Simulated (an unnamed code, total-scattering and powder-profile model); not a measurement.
# Cell from a noisy scan: ZnMo

Simulated profile: kinematic lines, pseudo-Voigt shape with a Gaussian part from the instrument and a Lorentzian part 0.9λ/(D cos θ) + 4ε tan θ from the sample; no absorption or asymmetry.

Set-up: Cu Kα1 X-rays, λ = 1.5406 Å; 5° to 115° in steps of 0.02°; instrument width H² = U tan²θ + V tan θ + W with U = 0.0157, V = -0.00454, W = 0.00503 deg²; strongest peak 30000 counts, Poisson noise, background 5 % of it at low angle. The phase is pure ZnMo. The structure is made up (other elements in a known structure type) and was relaxed with DFT (PBE) in that symmetry; it need not be stable. Peaks picked from the smoothed scan:

```csv
2θ (°),height,FWHM (°)
10.255,6.7,0.080
31.102,2.8,0.102
35.438,3.4,0.103
39.933,100.0,0.103
41.894,20.2,0.105
48.591,23.7,0.116
58.823,1.1,0.133
64.442,1.3,0.147
66.059,12.3,0.142
71.165,4.6,0.154
75.188,6.5,0.162
84.855,8.6,0.190
86.144,3.9,0.185
91.309,0.7,0.238
104.217,0.5,0.302
111.176,1.5,0.311
```

Picked widths are read at half the prominence, so those of peaks with close neighbours or at the end of the range are artefacts.

**Task.** Index the well-separated peaks and refine the cell.

On tetragonal axes (1/d² = (h² + k²)/a² + l²/c²) the peaks free of neighbours at other d are 10.255° = 001, 31.102° = 003, 35.438° = 101, 39.933° = 102, 41.894° = 004, 48.591° = 110, 66.059° = 114, 71.165° = 200, 75.188° = 106, 84.855° = 212, 86.144° = 204. Least squares on the picked positions gives a = 2.6476 Å, c = 8.6190 Å, r.m.s. 0.0014° in 2θ. The other picked peaks are weak, overlap or lie at the end of the range, and are left out of the fit.

The simulation used a = 2.6476 Å, c = 8.6186 Å in P4/nmm, with microstrain 0.0005; 25 lines above 0.2 % of the strongest lie in the range and 16 maxima were picked. The fitted edges miss the true ones by up to 0.0005 Å.

In the true structure no condition holds for general hkl: the lattice is primitive. Further conditions: hk0: h+k=2n (conditions on zones mark glide planes, those on rows screw axes). Absences alone leave P4/n and P4/nmm; intensities must choose among them.

Run time: 9.7 s on 4 threads of AMD EPYC 7B13 (Zen 3), shared host (unnamed code, cell relaxation, PBE, ZnMo, 4 atoms, k-mesh 10×10×3, cutoff 420 eV).

[Logs are printed without paths, hosts, clocks, repeated set-up lines and the standing remarks that a program may print on its own settings, such as how far it seeks lower states.]

[A formula made up here can match a known compound.]
